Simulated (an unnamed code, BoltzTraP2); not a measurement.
# RbCuCl2 (invented, alpha-NaFeO2 type): deformation potentials from strained cells

Aim: how do the band edges of RbCuCl2 (invented, alpha-NaFeO2 type) move and split under small strains? The cell was relaxed beforehand at this level; its volume lies 16.5 % under that of the starting entry.

Calculated with the unnamed code; DFT LDA, scalar-relativistic, plane waves, PAW.

## 1. Set-up

The structure is trigonal, space group R-3m (No. 166). Conventional cell: a = 3.856 Å, b = 3.856 Å, c = 20.088 Å, α = 90.00°, β = 90.00°, γ = 120.00°. Rb has 6 Cl at 3.09 Å nearest. Nearest to Cu lie 6 Cl at 2.53 Å. Cl has 3 Cu at 2.53 Å and 3 Rb at 3.09 Å nearest. Farther neighbours and most contacts between anions are not listed.

## 2. Tight relaxation

The runs that follow take small differences, which need a base closer to rest than an ordinary relaxation gives.

Input file input.yaml:

```yaml
crystal:
  lattice:
    - [1.9278962211, 1.1130715657, 6.696122985]
    - [-1.9278962211, 1.1130715657, 6.696122985]
    - [0.0, -2.226142641, 6.6961230665]
  atoms:
    - { symbol: Rb, position: [1.0, 0.0, 0.0] }
    - { symbol: Cu, position: [0.5, 0.5, 0.5] }
    - { symbol: Cl, position: [0.2266256134, 0.2266256134, 0.2266256134] }
    - { symbol: Cl, position: [0.7733743866, 0.7733743866, 0.7733743866] }
kpoints:
  mp_grid: { grid: [9, 9, 9] }
hamiltonian:
  xc: lda
scf:
  occupations: { method: fixed }
output:
  forces: true
  stress: true
  eigenvalues: true
  write_density: true
  write_potential: true
  elf: true
  volumetric_format: npy
relax:
  adjacent_minimum: "off"
  f_tol: 0.001
  max_steps: 60
  cell: { stress_tol: 0.01 }
```

On the command line:

```
$ dft run input.yaml --threads 2 --pin off --max-ram 5120MiB --backend cpu --events-out ev --progress --plain --runs-dir out
```

Numbers of over 12 decimals in the logs are rounded to 6 here.

What it wrote:

```text
[...]
cell:  # Å, volume = 86.2117 Å³
    - [1.927779, 1.113004, 6.696704]
    - [-1.927779, 1.113004, 6.696704]
    - [0, -2.226008, 6.696704]
  atoms:
    - { symbol: Rb, position: [1.0, -1.6653345369377348e-16, 0.0] }
    - { symbol: Cu, position: [0.500000, 0.500000, 0.5] }
    - { symbol: Cl, position: [0.226658, 0.226658, 0.226658] }
    - { symbol: Cl, position: [0.773342, 0.773342, 0.773342] }
[key lines of the parts left out:]
SCF converged after 7 iterations
Free energy (F): -11818.648716 eV
Fermi energy:    7.411505 eV
P = ⅓ Tr σ = 0.0047 GPa (0.047 kbar)
```

Wall time 16 s (2 threads of Arm Neoverse V2, shared host); peak memory 0.46 GiB; 31 s of CPU time.

Little changed from the start: no atom moved by 0.005 Å and no cell edge by 0.1 %.

This step gave:

```yaml
free_energy: -11818.6487 eV
pressure: 0.004651 GPa
energy_per_atom: -2954.6622 eV
volume_per_atom: 21.55 Å³
vbm_k: 0.4444, 0.4444, 0.4444
cbm_k: 0, 0, 0
gap_on_the_ground_state_mesh: 1.361 eV
direct_gap_on_the_ground_state_mesh: 1.440 eV
```

## 3. Effective masses

Central differences along 13 directions give the curvature at each extremum. Two step lengths are used, which the caption names.

Input file input.yaml:

```yaml
crystal:
  lattice:
    - [1.927779309, 1.1130040664, 6.6967036778]
    - [-1.927779309, 1.1130040664, 6.6967036778]
    - [0.0, -2.2260076425, 6.6967037593]
  atoms:
    - { symbol: Rb, position: [1.0, 0.0, 0.0] }
    - { symbol: Cu, position: [0.5, 0.5, 0.5] }
    - { symbol: Cl, position: [0.2266582618, 0.2266582618, 0.2266582618] }
    - { symbol: Cl, position: [0.7733417382, 0.7733417382, 0.7733417382] }
kpoints:
  mp_grid: { grid: [9, 9, 9] }
hamiltonian:
  xc: lda
scf:
  occupations: { method: gaussian, width: 0.01 }
  n_extra_bands: 10
output:
  eigenvalues: true
  eigenstates:
    kpoints:
      - [0.0, 0.0, 0.0]
      - [0.002454525, -0.002454525, 0.0]
      - [0.001417121, 0.001417121, -0.002834241]
      - [0.008526508, 0.008526508, 0.008526508]
      - [0.002737667, -0.000733555, -0.002004111]
      - [0.000733555, -0.002737667, 0.002004111]
      - [0.007764763, 0.00429354, 0.006029152]
      - [-0.00429354, -0.007764763, -0.006029152]
      [... 151 more points cut here ...]
checkpoint:
  read: start.run
  write: ck
  compress: false
  write_wavefunctions: false
  write_every: 100000
```

What it wrote:

```text
Warning: checkpoint.read: basis.fft_grid_basis: the saved state records [[1, -1, 0], [0, 1, 0], [0, -1, 1]]; without it this run's FFT boxes would lie on [[1, 0, -1], [0, 1, -1], [0, 0, 1]]; this run lays them on the saved basis, on which the saved density and orbitals are stored
[...]
Crystal: 4 atoms, lattice volume = 86.212 Å³
Basis set: ecut = 420 eV, 1709 PW (Γ), FFT grids on a1−a2, a2, −a2+a3
[...]
--- Band table (eV; the first three rows and the last of 85) ---
  k-point 0: bands = [... 17 lower, 6.2949, 6.4738, 7.3325, 7.3325, 8.7720, 11.1438, 11.2101, 13.1900, ... 6 higher]
  k-point 1: bands = [... 17 lower, 6.3583, 6.5189, 7.2552, 7.3092, 9.2503, 11.3220, 11.4010, 13.0352, ... 6 higher]
  k-point 2: bands = [... 17 lower, 6.4590, 6.5595, 7.0887, 7.2826, 10.2086, 11.1943, 11.7203, 13.1123, ... 6 higher]
  k-point 84: bands = [... 17 lower, 6.3585, 6.5221, 7.2346, 7.3532, 10.3349, 10.4374, 11.1949, 12.8757, ... 6 higher]
[key lines of the parts left out:]
SCF converged after 3 iterations
Free energy (F): -11818.648716 eV
Fermi energy:    8.091817 eV
```

Elapsed: 11 s, on 2 threads; peak memory 0.45 GiB.

Numbers from this step:

```yaml
gap: 1.358 eV
direct_gap_on_the_ground_state_mesh: 1.439 eV
least_direct_gap_at_the_extrema: 1.440 eV
```

Principal masses from central differences at 0.008 and 0.03 1/Å; none where several bands meet, where no mass tensor could be fitted or where the gap at the point is too small for a parabola. Band extrema:

```
      band  point    k1    k2    k3  valleys in the zone  degeneracy  E - E_VBM (eV)  direct gap there (eV)  m1 (m_e)  m2 (m_e)  m3 (m_e)  DOS mass of one valley (m_e)  conductivity mass (m_e)  non-parabolicity (1/eV)
conduction      Γ     0     0     0                    1           1           1.358                   1.44     0.323     0.323     0.346                         0.331                     0.33                        -
   valence      T  -0.5  -0.5  -0.5                    1           2               0                   2.79         -         -         -                             -                        -                        -
   valence      L     0     0  -0.5                    3           1         -0.0653                  3.037      1.04      3.05      10.9                          3.26                     2.18                        -
```

The refined gap is 1.358 eV, within a few meV of the value on the ground-state mesh.

## 4. Strained cell: uniform, +0.5 %

Uniform scaling of the cell gives the volume potentials and the stiffness against it.

The cell differs from the one that the last finished run ended in (a 7.057 → 7.092 Å, b 7.057 → 7.092 Å, c 7.057 → 7.092 Å).

Input file input.yaml:

```yaml
crystal:
  lattice:
    - [1.9374182055, 1.1185690868, 6.7301871962]
    - [-1.9374182055, 1.1185690868, 6.7301871962]
    - [0.0, -2.2371376807, 6.7301872781]
  atoms:
    - { symbol: Rb, position: [1.0, 0.0, 0.0] }
    - { symbol: Cu, position: [0.5, 0.5, 0.5] }
    - { symbol: Cl, position: [0.2266582618, 0.2266582618, 0.2266582618] }
    - { symbol: Cl, position: [0.7733417382, 0.7733417382, 0.7733417382] }
kpoints:
  mp_grid: { grid: [6, 6, 6] }
hamiltonian:
  xc: lda
scf:
  occupations: { method: gaussian, width: 0.01 }
  n_extra_bands: 8
output:
  forces: true
  stress: true
  eigenvalues: true
  eigenstates: { kpoints: [[0.0, 0.0, 0.0], [0.5, 0.5, 0.5]] }
  write_potential: true
  volumetric_format: npy
relax:
  adjacent_minimum: "off"
  f_tol: 0.002
  max_steps: 30
```

What it wrote:

```text
[...]
--- Relaxed structure (3 steps of the walk, 3 accepted, 0 SCFs on fresh bases) ---
  F+E_penalty+E_count = -11818.64578863 eV   max|allowed force component| = 1.411e-3 eV/Å
  atoms:
    - { symbol: Rb, position: [1.000000, -5.551115123125783e-17, 0.0] }
    - { symbol: Cu, position: [0.5, 0.5, 0.500000] }
    - { symbol: Cl, position: [0.226537, 0.226537, 0.226537] }
    - { symbol: Cl, position: [0.773463, 0.773463, 0.773463] }
[key lines of the parts left out:]
SCF converged after 2 iterations
Free energy (F): -11818.645789 eV
Fermi energy:    7.885321 eV
P = ⅓ Tr σ = -0.6575 GPa (-6.575 kbar)
```

It took 5.6 s on 2 threads; peak memory 0.39 GiB; 11 s of CPU time.

No atom moved by 0.005 Å in the relaxation.

From the run's Fermi level; bands 1 to 21 are filled. Levels at the listed points:

| k1 | k2 | k3 | band 19 (eV) | band 20 (eV) | band 21 (eV) | band 22 (eV) | band 23 (eV) | band 24 (eV) |
| --- | --- | --- | --- | --- | --- | --- | --- | --- |
| 0 | 0 | 0 | -1.568 | -0.7285 | -0.7285 | 0.6519 | 3.051 | 3.142 |
| 0.5 | 0.5 | 0.5 | -1.57 | -0.6519 | -0.6519 | 2.115 | 2.161 | 2.71 |

The pressure is -0.66 GPa.

## 5. Strained cell: uniform, -0.5 %

The same strain reversed: the difference of the two runs gives the linear term.

The cell differs from the one that the last finished run ended in (a 7.092 → 7.022 Å, b 7.092 → 7.022 Å, c 7.092 → 7.022 Å).

Edit input.yaml of step 4 so:

```diff
@@ -2,5 +2,5 @@
   lattice:
-    - [1.9374182055, 1.1185690868, 6.7301871962]
-    - [-1.9374182055, 1.1185690868, 6.7301871962]
-    - [0.0, -2.2371376807, 6.7301872781]
+    - [1.9181404124, 1.1074390461, 6.6632201594]
+    - [-1.9181404124, 1.1074390461, 6.6632201594]
+    - [0.0, -2.2148776042, 6.6632202405]
   atoms:
```

What it wrote:

```text
[...]
Crystal: 4 atoms, lattice volume = 84.925 Å³
Basis set: ecut = 420 eV, 1673 PW (Γ), FFT grids on a1−a2, a2, −a2+a3
Bands: 29, of which v1, the nominal top of the filled ones, is band 21 counted from 1 (20 counted from 0)
Symmetry: 12 space group operations
[...]
k-points: 32 of 216
[...]
--- Relaxed structure (3 steps of the walk, 3 accepted, 0 SCFs on fresh bases) ---
  F+E_penalty+E_count = -11818.64557677 eV   max|allowed force component| = 1.338e-3 eV/Å
  atoms:
    - { symbol: Rb, position: [1.000000, 0.0, 0.0] }
    - { symbol: Cu, position: [0.500000, 0.500000, 0.5] }
    - { symbol: Cl, position: [0.226771, 0.226771, 0.226771] }
    - { symbol: Cl, position: [0.773229, 0.773229, 0.773229] }
[key lines of the parts left out:]
SCF converged after 2 iterations
Free energy (F): -11818.645577 eV
Fermi energy:    8.305855 eV
P = ⅓ Tr σ = 0.7263 GPa (7.263 kbar)
```

The job ended after 5.5 s (2 threads; peak memory 0.39 GiB).

Hardly anything moved in the relaxation; the energy changed by under 0.2 meV an atom.

From the run's Fermi level; bands 1 to 21 are filled. Levels at the listed points:

```csv
k1,k2,k3,band 19 (eV),band 20 (eV),band 21 (eV),band 22 (eV),band 23 (eV),band 24 (eV)
0,0,0,-1.672,-0.7933,-0.7933,0.7067,3.049,3.091
0.5,0.5,0.5,-1.673,-0.7067,-0.7067,2.099,2.263,2.684
```

The pressure is 0.73 GPa.

## 6. Strained cell: along x, +0.5 %

A stretch along x gives the potentials and stresses for that axis.

Edit input.yaml of step 5 so:

```diff
@@ -2,5 +2,5 @@
   lattice:
-    - [1.9181404124, 1.1074390461, 6.6632201594]
-    - [-1.9181404124, 1.1074390461, 6.6632201594]
-    - [0.0, -2.2148776042, 6.6632202405]
+    - [1.9374182055, 1.1130040664, 6.6967036778]
+    - [-1.9374182055, 1.1130040664, 6.6967036778]
+    - [0.0, -2.2260076425, 6.6967037593]
   atoms:
```

What it wrote:

```text
[...]
Crystal: 4 atoms, lattice volume = 86.643 Å³
Basis set: ecut = 420 eV, 1713 PW (Γ), FFT grids on a1−a2, a2, −a2+a3
Bands: 29, of which v1, the nominal top of the filled ones, is band 21 counted from 1 (20 counted from 0)
Symmetry: 4 space group operations
[...]
k-points: 68 of 216
[...]
--- Relaxed structure (3 steps of the walk, 3 accepted, 0 SCFs on fresh bases) ---
  F+E_penalty+E_count = -11818.64833577 eV   max|allowed force component| = 1.083e-3 eV/Å
  atoms:
    - { symbol: Rb, position: [1.000000, -5.551115123125783e-17, -5.551115123125783e-17] }
    - { symbol: Cu, position: [0.500000, 0.500000, 0.500000] }
    - { symbol: Cl, position: [0.228366, 0.228366, 0.223081] }
    - { symbol: Cl, position: [0.771634, 0.771634, 0.776919] }
[key lines of the parts left out:]
SCF converged after 6 iterations
Free energy (F): -11818.648336 eV
Fermi energy:    8.027172 eV
P = ⅓ Tr σ = -0.2069 GPa (-2.069 kbar)
```

Run time: 12 s. Hardware: 2 threads; peak memory 0.44 GiB.

The steps of the relaxation:

| step | energy less that of the first step (eV) | largest force component (eV/Å) |
| --- | --- | --- |
| 1 | 0.0000 | 0.0182 |
| 2 | -0.0001 | 0.0147 |
| 3 | -0.0002 | 0.0011 |

Forces are held to the 4 operations that the run works with; a distortion that breaks them can't arise in this run.

The atoms that moved most (Å):

```
atom     dx      dy      dz  length
 Cl3  0.000   0.012  -0.001   0.012
 Cl4  0.000  -0.012   0.001   0.012
```

The relaxed structure:

```xyz
4
Lattice="1.9374 1.1130 6.6967 -1.9374 1.1130 6.6967 0.0000 -2.2260 6.6967" Properties=species:S:1:pos:R:3 pbc="T T T"
Rb    1.9374    1.1130    6.6967
Cu    0.0000    0.0000   10.0451
Cl    0.0000    0.0118    4.5525
Cl    0.0000   -0.0118   15.5376
```

From the run's Fermi level; bands 1 to 21 are filled. Levels at the listed points:

```
 k1   k2   k3  band 19 (eV)  band 20 (eV)  band 21 (eV)  band 22 (eV)  band 23 (eV)  band 24 (eV)
  0    0    0        -1.612        -0.772       -0.7465        0.6663         3.056         3.115
0.5  0.5  0.5        -1.613       -0.6917       -0.6663          2.12         2.183          2.69
```

## 7. Strained cell: along x, -0.5 %

The same strain reversed: the difference of the two runs gives the linear term.

Edit input.yaml of step 6 so:

```diff
@@ -2,4 +2,4 @@
   lattice:
-    - [1.9374182055, 1.1130040664, 6.6967036778]
-    - [-1.9374182055, 1.1130040664, 6.6967036778]
+    - [1.9181404124, 1.1130040664, 6.6967036778]
+    - [-1.9181404124, 1.1130040664, 6.6967036778]
     - [0.0, -2.2260076425, 6.6967037593]
```

What it wrote:

```text
[...]
Crystal: 4 atoms, lattice volume = 85.781 Å³
Basis set: ecut = 420 eV, 1689 PW (Γ), FFT grids on a1−a2, a2, −a2+a3
Bands: 29, of which v1, the nominal top of the filled ones, is band 21 counted from 1 (20 counted from 0)
Symmetry: 4 space group operations
[...]
k-points: 68 of 216
[...]
--- Relaxed structure (3 steps of the walk, 3 accepted, 0 SCFs on fresh bases) ---
  F+E_penalty+E_count = -11818.64825789 eV   max|allowed force component| = 1.243e-3 eV/Å
  atoms:
    - { symbol: Rb, position: [1.0, 0.0, 0.0] }
    - { symbol: Cu, position: [0.500000, 0.500000, 0.500000] }
    - { symbol: Cl, position: [0.225004, 0.225004, 0.230084] }
    - { symbol: Cl, position: [0.774996, 0.774996, 0.769916] }
[key lines of the parts left out:]
SCF converged after 6 iterations
Free energy (F): -11818.648258 eV
Fermi energy:    8.173229 eV
P = ⅓ Tr σ = 0.2348 GPa (2.348 kbar)
```

Wall time 13 s (2 threads); peak memory 0.43 GiB.

The steps of the relaxation:

```
step  energy less that of the first step (eV)  largest force component (eV/Å)
   1                                   0.0000                          0.0178
   2                                  -0.0001                          0.0143
   3                                  -0.0002                          0.0012
```

Forces are held to the 4 operations that the run works with; a distortion that breaks them can't arise in this run.

The atoms that moved most (Å):

| atom | dx | dy | dz | length |
| --- | --- | --- | --- | --- |
| Cl3 | 0.000 | -0.011 | 0.001 | 0.011 |
| Cl4 | 0.000 | 0.011 | -0.001 | 0.011 |

The relaxed structure:

```xyz
4
Lattice="1.9181 1.1130 6.6967 -1.9181 1.1130 6.6967 0.0000 -2.2260 6.6967" Properties=species:S:1:pos:R:3 pbc="T T T"
Rb    1.9181    1.1130    6.6967
Cu    0.0000    0.0000   10.0451
Cl    0.0000   -0.0113    4.5544
Cl    0.0000    0.0113   15.5357
```

From the run's Fermi level; bands 1 to 21 are filled. Levels at the listed points:

```csv
k1,k2,k3,band 19 (eV),band 20 (eV),band 21 (eV),band 22 (eV),band 23 (eV),band 24 (eV)
0,0,0,-1.641,-0.7878,-0.7616,0.6791,3.033,3.106
0.5,0.5,0.5,-1.641,-0.705,-0.6791,2.085,2.229,2.687
```

## 8. Strained cell: along z, +0.5 %

A stretch along z gives the potentials and stresses for that axis.

The cell differs from the one that the last finished run ended in (a 7.054 → 7.089 Å, b 7.054 → 7.089 Å, c 7.057 → 7.089 Å).

Edit input.yaml of step 7 so:

```diff
@@ -2,5 +2,5 @@
   lattice:
-    - [1.9181404124, 1.1130040664, 6.6967036778]
-    - [-1.9181404124, 1.1130040664, 6.6967036778]
-    - [0.0, -2.2260076425, 6.6967037593]
+    - [1.927779309, 1.1130040664, 6.7301871962]
+    - [-1.927779309, 1.1130040664, 6.7301871962]
+    - [0.0, -2.2260076425, 6.7301872781]
   atoms:
```

What it wrote:

```text
[...]
Crystal: 4 atoms, lattice volume = 86.643 Å³
Basis set: ecut = 420 eV, 1709 PW (Γ), FFT grids on a1−a2, a2, −a2+a3
Bands: 29, of which v1, the nominal top of the filled ones, is band 21 counted from 1 (20 counted from 0)
Symmetry: 12 space group operations
[...]
k-points: 32 of 216
[...]
--- Relaxed structure (2 steps of the walk, 2 accepted, 0 SCFs on fresh bases) ---
  F+E_penalty+E_count = -11818.64796929 eV   max|allowed force component| = 2.307e-4 eV/Å
  atoms:
    - { symbol: Rb, position: [1.0, 5.551115123125783e-17, -5.551115123125783e-17] }
    - { symbol: Cu, position: [0.5, 0.5, 0.5] }
    - { symbol: Cl, position: [0.226640, 0.226640, 0.226640] }
    - { symbol: Cl, position: [0.773360, 0.773360, 0.773360] }
[key lines of the parts left out:]
SCF converged after 5 iterations
Free energy (F): -11818.647969 eV
Fermi energy:    8.029016 eV
P = ⅓ Tr σ = -0.2397 GPa (-2.397 kbar)
```

Run time: 4.2 s. Hardware: 2 threads; peak memory 0.38 GiB; 8.2 s of CPU time.

From the run's Fermi level; bands 1 to 21 are filled. Levels at the listed points:

| k1 | k2 | k3 | band 19 (eV) | band 20 (eV) | band 21 (eV) | band 22 (eV) | band 23 (eV) | band 24 (eV) |
| --- | --- | --- | --- | --- | --- | --- | --- | --- |
| 0 | 0 | 0 | -1.596 | -0.7434 | -0.7434 | 0.6644 | 3.029 | 3.133 |
| 0.5 | 0.5 | 0.5 | -1.597 | -0.6645 | -0.6645 | 2.083 | 2.206 | 2.706 |

[end of part 1 of 2]

[Launcher and loader lines and one remark on files are left out of these logs.]

[Logs are printed without paths, hosts, clocks, repeated set-up lines and the standing remarks that a program may print on its own settings, such as how far it seeks lower states.]

[Hosts, paths, dates, database ids (printed as entryN), source tags and the programs' standing remarks are cut or masked in the printed files.]
